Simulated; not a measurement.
# Ti2NCl2 MXene bilayer (AB) in a perpendicular field, part 2 of 3

What dipole does a perpendicular field induce in the Ti2NCl2 MXene bilayer (AB)? A positive field points along +c.

Plane-wave DFT, PBE-D3(BJ), built-in PAW.

So far. Step 2 (Relaxation): The lattice constant a goes from 3.029 to 3.199 Å.

## 3. Single point, field 0, start network

A sawtooth potential applies the field, turning back in the middle of the vacuum. With the dipole correction the typed value is the field outside the slab. The induced dipole is small, so the SCF threshold is tight.

The cell differs from the one that the last finished run ended in (c 60.601 → 32.201 Å).

input.yaml reads:

```yaml
crystal:
  lattice:
    - [3.1988240726, 0.0, 0.0]
    - [-1.5994120363, 2.7702629091, 0.0]
    - [0.0, 0.0, 32.2005943076]
  atoms:
    - { symbol: Cl, position: [0.3333333333, 0.6666666667, 0.279497947] }
    - { symbol: Ti, position: [0.6666666667, 0.3333333333, 0.3316573414] }
    - { symbol: "N", position: [0.0, 0.0, 0.3632107103] }
    - { symbol: Ti, position: [0.3333333333, 0.6666666667, 0.3947881546] }
    - { symbol: Cl, position: [0.6666666667, 0.3333333333, 0.4467845184] }
    - { symbol: Cl, position: [0.6666666667, 0.3333333333, 0.5532154801] }
    - { symbol: Ti, position: [0.0, 0.0, 0.6052118445] }
    - { symbol: "N", position: [0.3333333333, 0.6666666667, 0.6367892891] }
    - { symbol: Ti, position: [0.6666666667, 0.3333333333, 0.668342658] }
    - { symbol: Cl, position: [0.0, 0.0, 0.720502053] }
kpoints:
  mp_grid: { grid: [18, 18, 1] }
  band_path:
    path: [[0, 0, 0], [0.5, 0, 0], [0.33333333, 0.33333333, 0], [0, 0, 0]]
    npoints: 16
hamiltonian:
  xc: pbe
  dispersion: d3bj
scf:
  occupations: { method: fermi_dirac, width: 0.02585 }
  convergence: { dr2_threshold: 1.0e-10 }
efield:
  axis: 3
  dipole_correction: true
  ramp_position: 0.97
  ramp_width: 0.06
  amplitude: 0
output:
  dos: { projected: true, e_range: [-6, 5] }
  bader: true
  write_potential: true
  write_density: true
  volumetric_format: npy
  elf: true
```

Run with:

```sh
> dft run input.yaml --threads 4 --pin off --max-ram 12288MiB --backend cpu --events-out ev --progress --plain --runs-dir out
```

Numbers of over 12 decimals in the logs are rounded to 6 here.

What it wrote:

```text
[...]
Crystal: 10 atoms, lattice volume = 285.348 Å³
Basis set: ecut = 420 eV, 5651 PW (Γ)
Bands: 53, of which v1, the nominal top of the filled ones, is band 43 counted from 1 (42 counted from 0)
Symmetry: 6 space group operations
k-points: 37 of 324 (time reversal used)
[...]
SCF iter   1: F=—  HF=-15104.587587 eV  |F-HF|=—  |Δ(HF+E_count)|=         —  Δρ=5.26e-3  dr2=4.67e-1  ethr=1.77e-3  p=-0.000 e·Å  D=-1.50e-9 V/Å  ΔV_dip=0.00 eV  dr2_dipole=2.12e-6  V_vac-E_F(+/−)=5.52/5.52 eV  ⟨swp⟩=6.9  Hψ=8442  notcnv=0  defer=8
efield: sawtooth ramp at fractional position 0.9700 (set: `efield.ramp_position`, or a place that a band, a saddle search or an elastic batch's reference lends), width 0.0600; the density the first Hamiltonian is built on has a dipole p = -0.000 e·Å; the dipole correction subtracts the counter field D = -1.50e-9 V/Å, which shifts the + side's vacuum level by +0.00 eV against the − side's; the planar-averaged density in the ramp window peaks in size at 6.6e-6 e/Å³
[...]
SCF iter   2: F=—  HF=-15104.559211 eV  |F-HF|=—  |Δ(HF+E_count)|=   2.84e-2  Δρ=5.90e-3  dr2=1.98e-1  ethr=5.43e-4  p=0.000 e·Å  D=1.30e-4 V/Å  ΔV_dip=-0.00 eV  dr2_dipole=5.13e-6  V_vac-E_F(+/−)=3.89/3.90 eV  ⟨swp⟩=2.9  Hψ=3469  notcnv=0  defer=96
[...]
SCF iter  10: F=-15104.512509 eV  HF=-15104.512509 eV  |F-HF|=3.09e-11  |Δ(HF+E_count)|=  4.66e-10  Δρ=9.95e-8  dr2=2.35e-11  ethr=1.00e-12  p=-0.000 e·Å  D=-4.03e-9 V/Å  ΔV_dip=0.00 eV  dr2_dipole=8.87e-14  V_vac-E_F(+/−)=4.27/4.27 eV  ⟨swp⟩=12.3  Hψ=6389  notcnv=0
SCF 1 converged in 10 iterations: F = -15104.512509 eV  dr2 = 2.35e-11
[...]
NSCF: frozen V_eff on 49 k-points
efield: sawtooth ramp at fractional position 0.9700 (kept from the solve that this one continues, or follows in the run), width 0.0600; the density the first Hamiltonian is built on has a dipole p = -0.000 e·Å; the dipole correction subtracts the counter field D = -4.03e-9 V/Å, which shifts the + side's vacuum level by +0.00 eV against the − side's; the planar-averaged density in the ramp window peaks in size at 1.3e-6 e/Å³
WARN: The output density's exchange-correlation potential varies sharply where the density is thin. Do not read a vacuum level from v_tot or v_xc, or from such a field of the output density. On a cell that repeats whose density bears no net charge and no dipole along the vacuum's axis use v_es (v_loc + v_h of the components); under efield.dipole_correction with no amplitude use v_es + v_field, which holds any externa [...]
SCF converged after 10 iterations
Free energy (F): -15104.512509 eV
[...]
Internal energy: -15104.502231 eV  (E = F + TS)
E sigma→0 (E₀):  -15104.507370 eV
Entropy (-TS):   -0.010278 eV (-1.028 meV/atom)
Fermi energy:    3.897631 eV
Dipole field:    D = -0.000000 V/Å  (p = -0.000001 e·Å, saw-weighted, corrected)
Work function:   Φ+ = 4.2743 eV   Φ− = 4.2743 eV
Levels:          The Fermi level and band energies are counted from a zero that moves with the ramp; work functions are not
[...]
--- Band table (eV; the first three rows and the last of 37) ---
  k-point 0: bands = [... 39 lower, 0.9767, 3.1550, 3.1550, 3.1552, 3.1552, 4.2938, 4.3274, 5.1088, ... 6 higher]
  k-point 1: bands = [... 39 lower, 0.9096, 3.1217, 3.1233, 3.2185, 3.2195, 4.2947, 4.3281, 5.0161, ... 6 higher]
  k-point 2: bands = [... 39 lower, 0.7402, 2.9931, 2.9995, 3.3865, 3.3889, 4.2987, 4.3310, 4.8969, ... 6 higher]
  k-point 36: bands = [... 39 lower, -0.6547, 3.8076, 3.8478, 3.8478, 3.8937, 3.8937, 3.8949, 5.7048, ... 6 higher]
--- Bader charges: 10 sites ---
  site symbol  charge [e]  shift [e]
     0     Cl     -0.6585     0.0002
     1     Ti      1.5671     0.0000
     2      N     -1.8155     0.0005
     3     Ti      1.5657     0.0000
     4     Cl     -0.6588     0.0002
     5     Cl     -0.6588     0.0002
     6     Ti      1.5657     0.0000
     7      N     -1.8155     0.0005
     8     Ti      1.5671     0.0000
     9     Cl     -0.6585     0.0002
  estimated error of the sums over rays = 7.9e-4 e
```

The job ended after 35 s (4 threads of Intel Xeon Platinum 8488C (Sapphire Rapids), shared host; peak memory 1.1 GiB; 2.3 min of CPU time).

Reading the cycles: dr2 is the Hartree energy of the density residual (eV), the measure of convergence; HF is the Harris–Foulkes estimate of the energy, which meets the free energy F at convergence.

This step gave:

- energy at zero smearing: -15104.5074 eV
- work function, upper face: 4.274 eV
- dipole along the normal: -5.35e-7 e·Å

Running mean over a fixed 2.5 Å (it still follows the layers) of the planar mean; the ramp of the sawtooth is left out. The electron's electrostatic potential energy less the Fermi level by z:

```csv
z (Å),electron's electrostatic potential energy less the Fermi level (eV)
3.5,4.27
4.0,4.27
4.5,4.27
5.0,4.27
5.5,4.27
6.0,4.26
6.5,4.19
7.0,3.80
7.5,2.07
8.0,-0.614
8.5,-2.73
9.0,-4.80
9.5,-7.43
10.0,-8.82
10.5,-9.14
11.0,-9.93
11.5,-10.9
12.0,-10.8
12.5,-9.70
13.0,-9.10
13.5,-8.69
14.0,-6.92
14.5,-4.31
15.0,-2.42
15.5,-0.229
16.0,1.62
16.5,0.709
17.0,-1.64
17.5,-3.47
18.0,-5.85
18.5,-8.22
19.0,-9.00
19.5,-9.35
20.0,-10.4
20.5,-11.0
21.0,-10.4
21.5,-9.35
22.0,-8.97
22.5,-8.22
23.0,-5.87
23.5,-3.46
24.0,-1.59
24.5,1.02
25.0,3.30
25.5,4.11
26.0,4.24
26.5,4.27
27.0,4.27
27.5,4.27
28.0,4.27
28.5,4.27
```

The density of states has structure finer than the step of the table below, so its rows give means over 0.2 eV, whole bins alone (the curve runs from -6 to 1.25 eV). Peaks (eV: height): -5.50: 19.4, -5.34: 35.9, -4.87: 15.9, -4.65: 18.6, -4.54: 18.1, 0.40: 10.8, 1.17: 16.5.

Table of density of states by energy, zero at the Fermi level; means over each step:

```csv
energy (eV),density of states (states/eV a cell)
-5.8,7.67
-5.6,10.9
-5.4,17.2
-5.2,10.3
-5.0,10.3
-4.8,11.1
-4.6,13.9
-4.4,11.3
-4.2,9.44
-4.0,7.42
-3.8,4.73
-3.6,3.72
-3.4,1.50
-3.2,1.10
-3.0,0.633
-2.8,0
-2.6,0
-2.4,0
-2.2,0.498
-2.0,2.02
-1.8,2.28
-1.6,2.57
-1.4,3.16
-1.2,4.04
-1.0,2.63
-0.8,1.87
-0.6,1.64
-0.4,4.05
-0.2,3.80
0.0,3.59
0.2,2.57
0.4,5.44
0.6,4.76
0.8,4.40
1.0,8.26
```

Projected DOS per atom over height of the atomic layer and energy from the Fermi level. Layers: Cl Ti N Ti Cl Cl Ti N Ti Cl from below.

Ten even steps from '0' (0.00 states/eV) to '9' (2.08 states/eV), each cell a mean:
```
0919009190
0504004050
0505005050
0303003030
0404004040
0202002020
0202002020
0303003030
0202002020
0202002020
0000000000
0000000000
0000000000
1000110001
2000220002
5010550105
8131881318
8292882928
8162882618
7392662937
6393553936
5121661215
```
Columns: height of the atomic layer (Å) from 9 to 23.2 (not evenly spaced); rows upwards: energy from the Fermi level (eV) from -5.96 to 1.24.

The electronic bands at the labelled points (eV, zero at the Fermi level):

```csv
point,band 41,band 42,band 43,band 44,band 45,band 46,band 47,band 48
Γ,-0.74,-0.74,-0.74,-0.74,0.40,0.43,1.21,1.22
halfway,-1.56,-1.53,0.13,0.13,0.42,0.48,1.12,1.23
M,-2.20,-2.17,1.06,1.06,1.23,1.23,1.73,1.74
halfway,-1.41,-1.37,0.60,0.60,0.79,0.81,1.61,1.63
K,-0.09,-0.05,-0.05,0.00,0.00,0.00,1.81,1.83
halfway,-1.23,-1.16,-0.42,-0.41,0.98,1.01,1.26,1.31
Γ,-0.74,-0.74,-0.74,-0.74,0.40,0.43,1.21,1.22
```

ELF in the ca plane at fractional y = 0.667, with atoms of Cl and Ti and N within 0.2 Å of it. It is the smooth field of the valence electrons, not physical close to the nuclei.

Values, 5 rows by 16 columns, each cell a mean:
```
0.00 0.00 0.00 0.00 0.00 0.01 0.09 0.20 0.13 0.26 0.50 0.23 0.76 0.67 0.08 0.68
0.00 0.00 0.00 0.00 0.00 0.08 0.46 0.62 0.20 0.24 0.31 0.18 0.62 0.51 0.05 0.51
0.00 0.00 0.00 0.00 0.01 0.29 0.83 0.74 0.48 0.20 0.36 0.43 0.17 0.11 0.01 0.10
0.00 0.00 0.00 0.00 0.01 0.33 0.85 0.62 0.53 0.20 0.39 0.42 0.09 0.04 0.00 0.03
0.00 0.00 0.00 0.00 0.00 0.15 0.68 0.80 0.29 0.23 0.27 0.24 0.46 0.35 0.03 0.35
```
Columns run along c (16.0 Å, from fractional 0.06 to 0.55 of the cell), rows up along a (3.2 Å). Atoms in or near the plane, at fractional coordinates: Cl at (0.28, 0.33), Ti at (0.39, 0.33).

Valence density in the ca plane at fractional y = 0.667, with atoms of Cl and Ti and N within 0.2 Å of it. It is the smooth field of the valence electrons, not physical close to the nuclei.

Ten steps, logarithmic in the rise over the least value, from '0' (0.00 × 1e0 e/Å³) to '9' (9.20 × 1e0 e/Å³), each cell a mean:
```
00000000000000000011222233443322234432100123
00000000000000000011222344443322234432100123
00000000000000000123432233333332233321000123
00000000000000001245654222234676422211000011
00000000000000001465565322236999621100000000
00000000000000001465465322236999621100000000
00000000000000001356654222224787422210000001
00000000000000000134443222333333233321000012
```
Columns run along c (16.0 Å, from fractional 0.06 to 0.55 of the cell), rows up along a (3.2 Å). Atoms in or near the plane, at fractional coordinates: Cl at (0.28, 0.33), Ti at (0.39, 0.33).

Electrostatic potential energy in the ca plane at fractional y = 0.667, with atoms of Cl and Ti and N within 0.2 Å of it. With pseudopotentials it is smooth inside the atoms' cores, unlike the true potential.

Ten even steps from '0' (-35 eV) to '9' (8 eV), each cell a mean:
```
99999999999999999999998766788888887789999998
99999999999999999999998756788888887789999998
99999999999999999998888777888767888899999998
99999999999999999962147888885212588999999999
99999999999999999820005889873000278999999999
99999999999999999720005899872000278999999999
99999999999999999851137888885212589999999999
99999999999999999987788877887666788899999999
```
Columns run along c (16.0 Å, from fractional 0.06 to 0.55 of the cell; values clipped at the 3rd and 97th percentile), rows up along a (3.2 Å). Atoms in or near the plane, at fractional coordinates: Cl at (0.28, 0.33), Ti at (0.39, 0.33).

The work function of the upper face is 4.27 eV.

## 4. Atoms held, field 0.05 V/Å

input.yaml: that of step 3 with these lines changed.

```diff
@@ -32,6 +32,4 @@
   ramp_width: 0.06
-  amplitude: 0
+  amplitude: 0.05
 output:
-  dos: { projected: true, e_range: [-6, 5] }
-  bader: true
   write_potential: true
@@ -39,2 +37 @@
   volumetric_format: npy
-  elf: true
```

What it wrote:

```text
[...]
Crystal: 10 atoms, lattice volume = 285.348 Å³
Basis set: ecut = 420 eV, 5651 PW (Γ)
Bands: 53, of which v1, the nominal top of the filled ones, is band 43 counted from 1 (42 counted from 0)
Symmetry: 6 space group operations
k-points: 37 of 324 (time reversal used)
[...]
k-point 0: bands = [... 39 lower, 0.9777, 3.1547, 3.1547, 3.1554, 3.1554, 4.2937, 4.3274, 5.1087, ... 6 higher]
  k-point 1: bands = [... 39 lower, 0.9106, 3.1216, 3.1234, 3.2183, 3.2196, 4.2946, 4.3280, 5.0160, ... 6 higher]
  k-point 2: bands = [... 39 lower, 0.7412, 2.9930, 2.9995, 3.3864, 3.3890, 4.2986, 4.3310, 4.8968, ... 6 higher]
  k-point 36: bands = [... 39 lower, -0.6534, 3.8075, 3.8465, 3.8490, 3.8923, 3.8949, 3.8950, 5.7048, ... 6 higher]
[key lines of the parts left out:]
SCF converged after 14 iterations
Free energy (F): -15104.513463 eV
Fermi energy:    3.897585 eV
Dipole field:    D = 0.024222 V/Å  (p = 0.038197 e·Å, saw-weighted, corrected)
```

Run time: 23 s. Hardware: 4 threads; peak memory 1 GiB; 89 s of CPU time.

The dipole is 0.0382 e·Å.

## 5. Single point, field -0.05 V/Å

input.yaml: that of step 4 with these lines changed.

```diff
@@ -32,3 +32,3 @@
   ramp_width: 0.06
-  amplitude: 0.05
+  amplitude: -0.05
 output:
```

What it wrote:

```text
[...]
Crystal: 10 atoms, lattice volume = 285.348 Å³
Basis set: ecut = 420 eV, 5651 PW (Γ)
Bands: 53, of which v1, the nominal top of the filled ones, is band 43 counted from 1 (42 counted from 0)
Symmetry: 6 space group operations
k-points: 37 of 324 (time reversal used)
[...]
k-point 0: bands = [... 39 lower, 0.9777, 3.1547, 3.1547, 3.1554, 3.1554, 4.2937, 4.3273, 5.1087, ... 6 higher]
  k-point 1: bands = [... 39 lower, 0.9106, 3.1216, 3.1234, 3.2183, 3.2196, 4.2946, 4.3280, 5.0160, ... 6 higher]
  k-point 2: bands = [... 39 lower, 0.7412, 2.9930, 2.9995, 3.3864, 3.3890, 4.2986, 4.3310, 4.8968, ... 6 higher]
  k-point 36: bands = [... 39 lower, -0.6534, 3.8075, 3.8465, 3.8490, 3.8923, 3.8949, 3.8950, 5.7048, ... 6 higher]
[key lines of the parts left out:]
SCF converged after 13 iterations
Free energy (F): -15104.513463 eV
Fermi energy:    3.897583 eV
Dipole field:    D = -0.024222 V/Å  (p = -0.038196 e·Å, saw-weighted, corrected)
```

Run time: 23 s. Hardware: 4 threads; peak memory 1 GiB.

The dipole is -0.0382 e·Å.

## 6. Atoms held, field 0.1 V/Å

input.yaml: that of step 5 with these lines changed.

```diff
@@ -30,5 +30,5 @@
   dipole_correction: true
-  ramp_position: 0.97
-  ramp_width: 0.06
-  amplitude: -0.05
+  ramp_position: 0.9602
+  ramp_width: 0.0795
+  amplitude: 0.1
 output:
```

What it wrote:

```text
[...]
Crystal: 10 atoms, lattice volume = 285.348 Å³
Basis set: ecut = 420 eV, 5651 PW (Γ)
Bands: 53, of which v1, the nominal top of the filled ones, is band 43 counted from 1 (42 counted from 0)
Symmetry: 6 space group operations
k-points: 37 of 324 (time reversal used)
[...]
k-point 0: bands = [... 39 lower, 0.9805, 3.1543, 3.1543, 3.1557, 3.1557, 4.2935, 4.3274, 5.1083, ... 6 higher]
  k-point 1: bands = [... 39 lower, 0.9134, 3.1212, 3.1236, 3.2180, 3.2198, 4.2945, 4.3281, 5.0158, ... 6 higher]
  k-point 2: bands = [... 39 lower, 0.7440, 2.9927, 2.9996, 3.3861, 3.3892, 4.2984, 4.3310, 4.8966, ... 6 higher]
  k-point 36: bands = [... 39 lower, -0.6521, 3.8075, 3.8452, 3.8502, 3.8908, 3.8948, 3.8963, 5.7047, ... 6 higher]
[key lines of the parts left out:]
SCF converged after 14 iterations
Free energy (F): -15104.516328 eV
Fermi energy:    3.897520 eV
Dipole field:    D = 0.048444 V/Å  (p = 0.076393 e·Å, saw-weighted, corrected)
```

The job ended after 23 s (4 threads; peak memory 1 GiB; 90 s of CPU time).

The dipole is 0.0764 e·Å.

## 7. Single point, field 0.2 V/Å

input.yaml: that of step 6 with these lines changed.

```diff
@@ -32,3 +32,3 @@
   ramp_width: 0.0795
-  amplitude: 0.1
+  amplitude: 0.2
 output:
```

What it wrote:

```text
[...]
Crystal: 10 atoms, lattice volume = 285.348 Å³
Basis set: ecut = 420 eV, 5651 PW (Γ)
Bands: 53, of which v1, the nominal top of the filled ones, is band 43 counted from 1 (42 counted from 0)
Symmetry: 6 space group operations
k-points: 37 of 324 (time reversal used)
[...]
k-point 0: bands = [... 39 lower, 0.9885, 3.1532, 3.1532, 3.1558, 3.1558, 4.2926, 4.3271, 5.1067, ... 6 higher]
  k-point 1: bands = [... 39 lower, 0.9214, 3.1200, 3.1238, 3.2168, 3.2200, 4.2936, 4.3278, 5.0145, ... 6 higher]
  k-point 2: bands = [... 39 lower, 0.7522, 2.9916, 2.9997, 3.3848, 3.3894, 4.2975, 4.3308, 4.8955, ... 6 higher]
  k-point 36: bands = [... 39 lower, -0.6499, 3.8070, 3.8421, 3.8522, 3.8876, 3.8943, 3.8985, 5.7041, ... 6 higher]
[key lines of the parts left out:]
SCF converged after 14 iterations
Free energy (F): -15104.527787 eV
Fermi energy:    3.897012 eV
Dipole field:    D = 0.096891 V/Å  (p = 0.152791 e·Å, saw-weighted, corrected)
```

Run time: 23 s. Hardware: 4 threads; peak memory 1 GiB.

The dipole is 0.153 e·Å.

## 8. Single point, field 0.3 V/Å

input.yaml: that of step 7 with these lines changed.

```diff
@@ -30,6 +30,8 @@
   dipole_correction: true
-  ramp_position: 0.9602
-  ramp_width: 0.0795
-  amplitude: 0.2
+  ramp_position: 0.958
+  ramp_width: 0.084
+  amplitude: 0.3
 output:
+  dos: { projected: true, e_range: [-6, 5] }
+  bader: true
   write_potential: true
@@ -37 +39,2 @@
   volumetric_format: npy
+  elf: true
```

What it wrote:

```text
[...]
Crystal: 10 atoms, lattice volume = 285.348 Å³
Basis set: ecut = 420 eV, 5651 PW (Γ)
Bands: 53, of which v1, the nominal top of the filled ones, is band 43 counted from 1 (42 counted from 0)
Symmetry: 6 space group operations
k-points: 37 of 324 (time reversal used)
[...]
--- Bader charges: 10 sites ---
  site symbol  charge [e]  shift [e]
     0     Cl     -0.6684     0.0002
     1     Ti      1.5625     0.0000
     2      N     -1.8156     0.0005
     3     Ti      1.5656     0.0000
     4     Cl     -0.6588     0.0002
     5     Cl     -0.6587     0.0002
     6     Ti      1.5659     0.0000
     7      N     -1.8154     0.0005
     8     Ti      1.5717     0.0000
     9     Cl     -0.6487     0.0002
  estimated error of the sums over rays = 7.8e-4 e
[key lines of the parts left out:]
SCF converged after 14 iterations
Free energy (F): -15104.546887 eV
Fermi energy:    3.895857 eV
Dipole field:    D = 0.145344 V/Å  (p = 0.229198 e·Å, saw-weighted, corrected)
```

The job ended after 47 s (4 threads; peak memory 1.1 GiB; 3.1 min of CPU time).

The dipole is 0.229 e·Å.

## 9. Response, atoms held

This step: plane-wave DFT, PBE-D3(BJ), built-in PAW; response to a field along the normal, atoms held.

The dipoles give the slope, and the difference of two potentials shows where the field is screened.

This step gave:

```yaml
equivalent_conductor_thickness_p_eps_0ae: 15.60 Å
distance_between_the_outer_atoms: 14.20 Å
```

The dipole of the cell by applied field:

```csv
applied field (V/Å),dipole of the cell (e·Å)
-0.050,-0.0382
0.000,-5.4e-7
0.050,0.0382
0.100,0.0764
0.200,0.153
0.300,0.229
```

Local field over the applied field, running mean. From the potentials at -0.05 and 0.05 V/Å; running mean over 2.5 Å. Table of local field over applied field by z:

```csv
z (Å),local field over applied field
5,0.999
6,0.983
7,0.866
8,0.545
9,0.236
10,0.103
11,0.0679
12,0.00696
13,-0.00192
14,4.5e-4
15,-9.8e-4
16,-0.00270
17,-0.00128
18,1.2e-4
19,-0.00114
20,0.00190
21,0.0572
22,0.0931
23,0.196
24,0.472
25,0.813
26,0.974
27,0.998
28,1.000
```

Electrons, planar mean, per unit field. Induced electron density against z:

```csv
z (Å),induced electron density (e/Å³ per V/Å)
5,5.2e-6
6,6.7e-5
7,6.8e-4
8,0.00364
9,0.00112
10,-0.00109
11,6.4e-4
12,9.6e-7
13,2.0e-5
14,-4.3e-5
15,2.8e-5
16,1.9e-6
17,-2.1e-5
18,2.0e-5
19,-5.3e-5
20,7.6e-5
21,-2.9e-4
22,2.0e-4
23,-5.2e-4
24,-0.00387
25,-0.00105
26,-1.1e-4
27,-8.7e-6
28,-6.5e-7
```

By hand: between -0.05 and 0.05 V/Å the dipole changes by 0.07639 e·Å, a slope of 0.7639 e·Å²/V. A perfect conductor of thickness t has p = ε₀AEt, so t = 180.95 × 0.7639 / 8.862 = 15.60 Å (e/ε₀ = 180.95 V·Å, A in Å²).

The induced dipole is that of a conductor 15.60 Å thick.

[end of part 2 of 3]

[Logs are printed without paths, hosts, clocks, repeated set-up lines and the standing remarks that a program may print on its own settings, such as how far it seeks lower states.]

[Hosts, paths, dates, database ids (printed as entryN), source tags and the programs' standing remarks are cut or masked in the printed files.]

[Maps of the electrostatic potential energy from the program leave out the sawtooth potential of an applied field or a dipole correction, so their vacuum need not be flat; planar profiles and work functions include it.]

[The density of states shown here was stored with 400 of the rows of the run's finer table, so its peaks can read low, often by over a quarter, or be missed, and its means over a window can be off by a tenth or more.]
